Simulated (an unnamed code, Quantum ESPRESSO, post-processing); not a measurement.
Records of electronic-structure calculations.

### 1 layers of Nb in Pb(100), on the host's sites: ballistic transmission

The cell holds 14 atoms: 13 Pb and 1 Nb. Cell: a = 3.557 Å, b = 3.557 Å, c = 34.141 Å, α = 90.0°, β = 90.0°, γ = 90.0°. It derives from Pb. Regions: left lead, 6 atoms (6 Pb); channel, 2 atoms (1 Nb and 1 Pb); right lead, 6 atoms (6 Pb). The structure is stacked along c, and the current runs across the ab planes.

| Property | Result |
| --- | --- |
| method | plane-wave DFT, PBE, GBRV ultrasoft pseudopotentials (and 3 further levels or steps) |
| program | Quantum ESPRESSO 7.5, the unnamed code and post-processing |
| settings of one run | cutoff 40 Ry, smearing, Marzari-Vanderbilt smearing, smearing width 0.01 Ry, SCF threshold 1.00e-7 Ry, gbrv-pbe-1.5 potentials, 7×7×1 k-mesh, mpi ranks 4, pools 2, omp threads 1, 1 layers |
| notes | The mean rests on 15 distinct points, the heaviest weighing 0.12, and the mesh was not tested, so even the second digit is unsure. The geometry is as built, not relaxed, and the leads are short. Spin-orbit coupling is left out; depending on the atoms that carry the levels of interest, it can split and shift them by tenths of an eV to an eV or more. |
| conductance from T at the Fermi level, a cell (G₀ = 2e²/h) | 0.550 G₀ |
| conductance per area | 337 S/μm² |
| lead channels per spin | 1.55 |
| the same conductance by the unnamed code | 0.533 G₀ |

The junction conducts 0.550 G₀ a cell at the Fermi level (PBE, GBRV ultrasoft). At the Fermi level the junction passes 36 % of what the leads offer.

Measured cost of this study's runs, whether or not they are used above (PBE, NbPb13, 14 atoms), on shared hosts:

| program | run | k-mesh | cutoff | hardware | wall time |
| --- | --- | --- | --- | --- | --- |
| unnamed code | SCF and transmission | 7×7×1 | 420 eV | 4 threads of Arm Neoverse V2 | 22 s |

Each time is that of one step. Some steps read the files of earlier runs, which need not all be listed here.

[Hosts, paths, dates, database ids (printed as entryN), source tags and the programs' standing remarks are cut or masked in the printed files.]

[Maps of the electrostatic potential energy from the unnamed code leave out the sawtooth potential of an applied field or a dipole correction, so their vacuum need not be flat; planar profiles and work functions include it.]
